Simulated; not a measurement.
## One crystal, many levels of theory: AsP (buckled honeycomb monolayer)

Wanted: a ladder of band gaps for AsP (buckled honeycomb monolayer), cheapest first.

Calculated with an electronic-structure code; density functionals, hybrids and G0W0, plane waves, PAW.

This is a report of a sequence of runs, with most program output left out.

In doubt: masses and optical values from hybrid runs of this build are listed as unsure (step 7), which bears on the screening that GW takes from such a start.

### Step 1. The starting structure

The cell holds 2 atoms: 1 P and 1 As. Cell: a = 3.401 Å, b = 3.401 Å, c = 25.800 Å, α = 90.0°, β = 90.0°, γ = 120.0°. Vacuum lies along c.

The structure was relaxed with PBEsol. The runs that relaxed it are not among those shown. The Coulomb interaction is cut off across the vacuum.

### Step 2. PBEsol on the 6×6×1 mesh

The cheap functional maps the bands first; the places of the edges decide which points the dearer methods must see.

This step: DFT, PBEsol, plane waves, PAW; PAW set soft_1.

The input, input.yaml:

```yaml
crystal:
  lattice:
    - [3.4011980971, 0.0, 0.0]
    - [-1.7005990485, 2.9455239554, 0.0]
    - [0.0, 0.0, 25.8]
  atoms:
    - { symbol: P, position: [0.3333333333, 0.6666666667, 0.4744223159] }
    - { symbol: As, position: [0.6666666667, 0.3333333333, 0.5255776841] }
  periodic: [true, true, false]
kpoints:
  mp_grid: { grid: [6, 6, 1] }
  band_path:
    path:
      - [0, 0, 0]
      - [0.5, 0, 0]
      - [0.3333333333333, 0.3333333333333, 0]
      - [0, 0, 0]
    npoints: 10
hamiltonian:
  xc: pbesol
  pseudopotentials: { kind: paw, paw: { folder: soft_1 }, xc_functional: pbe }
scf:
  occupations: { method: fermi_dirac, width: 0.02 }
  n_extra_bands: 4
output:
  eigenvalues: true
  forces: true
  stress: true
  write_density: true
  write_potential: true
  elf: true
  volumetric_format: npy
```

Command:

```sh
> dft run input.yaml --threads 4 --pin off --max-ram 17510MiB --backend cpu --events-out ev --progress --plain --runs-dir out
```

It took 2.2 s on 4 threads of Arm Neoverse V1, shared host; peak memory 0.46 GiB; 7.8 s of CPU time.

This step gave:

```yaml
filled_bands: 10
gap: 1.678 eV
valence_top_at: Γ
conduction_bottom_at: k = (0.000, 0.333, 0.000)
least_direct_gap: 2.149 eV
cell_height: 25.80 Å
thickness_between_outer_atoms: 1.320 Å
ionisation_potential_top_face: 5.468 eV
electron_affinity_top_face: 3.791 eV
```

The gap is indirect, with the least direct gap 0.47 eV higher.

### Step 3. PBEsol+SOC on the 9×9×1 mesh

The many-body steps leave out spin-orbit coupling, so its effect is taken from a two-component run, with twice the bands.

This step: DFT, PBEsol with spin-orbit coupling, plane waves, PAW; PAW set soft_1.

input.yaml, the sections that differ from step 2:

```yaml
kpoints:
  mp_grid: { grid: [9, 9, 1] }
  band_path:
    path:
      - [0, 0, 0]
      - [0.5, 0, 0]
      - [0.3333333333333, 0.3333333333333, 0]
      - [0, 0, 0]
    npoints: 10
hamiltonian:
  xc: pbesol
  pseudopotentials: { kind: paw_fr, paw: { folder: soft_1 }, xc_functional: pbe }
scf:
  occupations: { method: fixed }
  n_extra_bands: 8
magnetization:
  noncollinear: true
  spin_orbit: true
# crystal, output: as in step 2
```

The job ended after 16 s (4 threads; peak memory 0.99 GiB).

This step gave:

```
filled bands                    : 20
gap                             : 1.588 eV
valence top at                  : Γ
conduction bottom at            : k = (0.000, 0.333, 0.000)
least direct gap                : 2.101 eV
cell height                     : 25.80 Å
thickness between outer atoms   : 1.320 Å
ionisation potential (top face) : 5.414 eV
electron affinity (top face)    : 3.826 eV
```

The gap stands −0.09 eV against PBEsol.

### Step 4. HSE06 on the 6×6×1 mesh

HSE06 mixes in a quarter of exact exchange at short range. Exchange couples all pairs of k points, which makes a full band path dear, so levels are read on the mesh and at chosen points.

This step: DFT, HSE06, plane waves, PAW; PAW set soft_1.

The input, input.yaml:

```yaml
crystal:
  lattice:
    - [3.4011980971, 0.0, 0.0]
    - [-1.7005990485, 2.9455239554, 0.0]
    - [0.0, 0.0, 25.8]
  atoms:
    - { symbol: P, position: [0.3333333333, 0.6666666667, 0.4744223159] }
    - { symbol: As, position: [0.6666666667, 0.3333333333, 0.5255776841] }
  periodic: [true, true, false]
kpoints:
  mp_grid: { grid: [6, 6, 1] }
  band_path:
    path:
      - [0.0, 0.0, 0.0]
      - [0.5, 0.0, 0.0]
      - [0.3333333333, 0.3333333333, 0.0]
      - [0.0, 0.3333333333, 0.0]
      - [0.3, 0.0, 0.0]
    npoints: 1
hamiltonian:
  xc: hse06
  pseudopotentials: { kind: paw, paw: { folder: soft_1 } }
scf:
  occupations: { method: fixed }
  n_extra_bands: 4
  convergence: { dr2_threshold: 1.0e-10 }
output:
  eigenvalues: true
  write_density: true
  write_potential: true
  elf: true
  volumetric_format: npy
```

The job ended after 44 s (4 threads; peak memory 1.5 GiB).

This step gave:

```yaml
gap: 2.424 eV
valence_top_at: Γ
conduction_bottom_at: k = (0.000, 0.333, 0.000)
least_direct_gap: 2.987 eV
ionisation_potential_top_face: 5.894 eV
electron_affinity_top_face: 3.470 eV
```

The gap stands +0.75 eV against PBEsol.

### Step 5. PBE0 on the 6×6×1 mesh

PBE0 keeps its quarter of exact exchange at all distances, which suits crystals with ε∞ near 4 best.

This step: DFT, PBE0, plane waves, PAW; PAW set soft_1.

Edit input.yaml of step 4 so:

```diff
@@ -20,3 +20,3 @@
 hamiltonian:
-  xc: hse06
+  xc: pbe0
   pseudopotentials: { kind: paw, paw: { folder: soft_1 } }
@@ -25,8 +25,3 @@
   n_extra_bands: 4
-  convergence: { dr2_threshold: 1.0e-10 }
 output:
   eigenvalues: true
-  write_density: true
-  write_potential: true
-  elf: true
-  volumetric_format: npy
```

Run time: 44 s. Hardware: 4 threads; peak memory 1.5 GiB.

Numbers from this step:

- gap: 3.095 eV
- valence top at: Γ
- conduction bottom at: k = (0.000, 0.333, 0.000)
- least direct gap: 3.679 eV
- ionisation potential (top face): 6.229 eV
- electron affinity (top face): 3.133 eV

The gap stands +1.42 eV against PBEsol.

### Step 6. G0W0@PBEsol, 6×6×1 mesh, 501 empty bands, screening to 90 eV, PAW set soft_1 files

G0W0 replaces the xc potential by the self-energy, built once from these orbitals. Only a window of levels is corrected, while the sums run over the empty bands that the input names. This step takes PAW set soft_1 files.

This step: G0W0 on PBEsol, plane waves, PAW; PAW set soft_1.

The input, input.yaml:

```yaml
crystal:
  lattice:
    - [3.4011980971, 0.0, 0.0]
    - [-1.7005990485, 2.9455239554, 0.0]
    - [0.0, 0.0, 25.8]
  atoms:
    - { symbol: P, position: [0.3333333333, 0.6666666667, 0.4744223159] }
    - { symbol: As, position: [0.6666666667, 0.3333333333, 0.5255776841] }
  periodic: [true, true, false]
kpoints:
  mp_grid: { grid: [6, 6, 1] }
hamiltonian:
  xc: pbesol
  pseudopotentials: { kind: paw, paw: { folder: soft_1 }, xc_functional: pbe }
scf:
  occupations: { method: fixed }
  convergence: { dr2_threshold: 1.0e-10 }
gw:
  n_empty_bands: 501
  ecut_chi: 90.0
  qp_bands: [v2, c2]
  qp_kpoints: band_edges
  screening: { model: contour_deformation }
```

Wall time 3.4 min (4 threads); peak memory 4.3 GiB.

Numbers from this step:

```
bands summed                                 : 511
plane waves in the screening matrix          : 513
G0W0 gap on the mesh                         : 2.714 eV
k of the valence top                         : 0, 0, 0
k of the conduction bottom                   : 0, 0.3333, 0
starting gap on the mesh                     : 1.678 eV
least direct G0W0 gap on the computed points : 3.455 eV
```

The gap on the mesh goes from 1.68 eV to 2.71 eV, a correction of +1.04 eV. Between the two edge states, bare exchange in place of the xc potential would open the gap by 5.25 eV, and correlation takes back 4.22 eV.

### Step 7. G0W0@HSE06, 6×6×1 mesh, 232 empty bands, screening to 54 eV, PAW set soft_1 files

The same correction from a different start measures what one shot leaves open. Bands and cutoff are not those of the step before, so part of the change comes from them.

This step: G0W0 on HSE06, plane waves, PAW; PAW set soft_1.

input.yaml, the sections that differ from step 6:

```yaml
hamiltonian:
  xc: hse06
  pseudopotentials: { kind: paw, paw: { folder: soft_1 } }
scf:
  occupations: { method: fixed }
gw:
  n_empty_bands: 232
  ecut_chi: 54.0
  qp_bands: [v2, c2]
  qp_kpoints: band_edges
  screening: { model: contour_deformation }
# crystal, kpoints: as in step 6
```

It took 2.5 min on 4 threads; peak memory 1.6 GiB; 9.1 min of CPU time.

This step gave:

* bands summed: 242
* plane waves in the screening matrix: 211
* G0W0 gap on the mesh: 3.030 eV
* k of the valence top: 0, 0, 0
* k of the conduction bottom: 0, 0.3333, 0
* starting gap on the mesh: 2.424 eV
* least direct G0W0 gap on the computed points: 3.879 eV

Against the run with 6×6×1 mesh, 501 empty bands, screening to 90 eV, PAW set soft_1 files on PBEsol, the gap moves by +0.32 eV, while the start moved by +0.75 eV.

### Step 8. All levels together

Times are wall times on 4 threads of Arm Neoverse V1, shared host, good to a factor of about two. G0W0 rows are gaps on the mesh, lowered by the amount that the mesh misses the start's edges, a rough step that assumes the same correction there, and left as they are where G0W0 moved an edge. Each GW time includes its own self-consistent start, and the row with a band path holds that path's cost.

```
      level   mesh  empty bands, cutoff  gap (eV)  least direct gap (eV)     time
     PBEsol  6×6×1                    -      1.68                   2.15    2.2 s
 PBEsol+SOC  9×9×1                    -      1.59                   2.10     16 s
      HSE06  6×6×1                    -      2.42                   2.99     44 s
       PBE0  6×6×1                    -      3.10                   3.68     44 s
G0W0@PBEsol  6×6×1           501, 90 eV      2.71                      -  3.4 min
 G0W0@HSE06  6×6×1           232, 54 eV      3.03                      -  2.5 min
```

### Step 9. Outcome

```
PBEsol           : 1.68 eV
PBEsol+SOC       : 1.59 eV
HSE06            : 2.42 eV
PBE0             : 3.10 eV
G0W0@PBEsol      : 2.71 eV (511 bands)
G0W0@HSE06       : 3.03 eV (242 bands)
how G0W0 is read : gap on the mesh, lowered by the amount that the mesh misses the start's edges, a rough step that assumes the same correction there
known limits     : not at the basis limit; coarse mesh for a sheet; no spin-orbit coupling
```

**Reading.** No functional comes within 0.25 eV of G0W0@PBEsol. Of the functionals, HSE06 lies nearest G0W0@PBEsol (−0.29 eV), at 0.22 times its time. The G0W0 values span 0.32 eV over their starting points, which themselves span 0.75 eV; the highest and lowest are at different counts of bands, so the spread is not like for like. PBE0 lies 0.67 eV above HSE06, from the long-range exchange that HSE06 screens away. Spin-orbit coupling changes the PBEsol gap by −0.09 eV; only rows marked SOC hold it. The G0W0 rows differ in bands and cutoff, so their differences hold a basis part of either sign. Bands and cutoff are finite, so the gap is not at the basis limit. The miss can reach some tenths of an eV and take either sign; the mesh is an error of its own. The mesh in the plane is coarse for a sheet; gap and any exciton binding can still move on denser ones.

[Paths, hosts, dates, memory and timing lines, banners, echoed tables and standing remarks are left out of the program output.]

[Logs are printed without paths, hosts, clocks, repeated set-up lines and the standing remarks that a program may print on its own settings, such as how far it seeks lower states.]

[Runs of the session that timed out or met a known fault of the program may be left out.]

[Cells called generated may have been cut or substituted from an entry of the Crystallography Open Database or the Materials Project.]

[Hosts, paths, dates, database ids (printed as entryN), source tags and the programs' standing remarks are cut or masked in the printed files.]
